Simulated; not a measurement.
Entries from a set of simulations; values are calculated unless marked as measured.

```json
{"subject": "KTaSe3 (model cell, started as cubic perovskite with Ta in the octahedra): phonons and vibrational spectra", "lattice_ang": [[4.998, 0.0, 0.0], [0.0, 4.998, 0.0], [0.0, 0.0, 4.998]], "atoms": [["K", 1.0, 1.0, 0.0], ["Ta", 0.5, 0.5, 0.5], ["Se", 0.5, 0.5, 1.0], ["Se", 0.5, 0.0, 0.5], ["Se", 1.0, 0.5, 0.5]], "method": "DFT LDA, scalar-relativistic, plane waves, PAW", "program": "unnamed code", "settings_of_one_run": "cutoff 420 eV, 6×6×6 k-mesh, 2×2×2 q-mesh, Methfessel-Paxton occupations, smearing width 0.15 eV", "cost": "3 runs, 4.9 min in all on 8 threads of Intel Xeon Platinum 8375C at 2.90GHz (Ice Lake), shared host (the runs of this entry)", "notes": "The structure was built from a prototype and need not be the compound’s stable phase. The program’s warnings: vibrations at or below zero. With no gap, or one that is small against the smearing, the frequencies hang on the k mesh and the smearing, most of all near Kohn anomalies. Spin-orbit coupling is left out, which can matter for the heavy elements here. The starting cell was built on a prototype and not taken from a measurement, so the phase need not exist. These are harmonic frequencies at zero temperature: anharmonic shifts, linewidths and thermal expansion are left out.", "results": {"space_group_after_relaxation_within_0p01_a": "Pm-3m", "volume_per_atom": "25.0 Å³", "electronic_character": "no gap on this mesh", "highest_optical_mode_at_the_zone_centre_no_lo_to_term": "232 cm⁻¹", "lowest_optical_zone_centre_mode": "52.0 cm⁻¹", "lowest_mode_on_the_q_mesh_acoustic_modes_at_gamma_apart": "-50.9 cm⁻¹", "highest_frequency_on_the_path_or_at_a_solved_wavevector": "304 cm⁻¹", "imaginary_modes_on_the_2x2x2_q_mesh": "yes"}}
```

[Logs are printed without paths, hosts, clocks, repeated set-up lines and the standing remarks that a program may print on its own settings, such as how far it seeks lower states.]

[Hosts, paths, dates, database ids (printed as entryN), source tags and the programs' standing remarks are cut or masked in the printed files.]
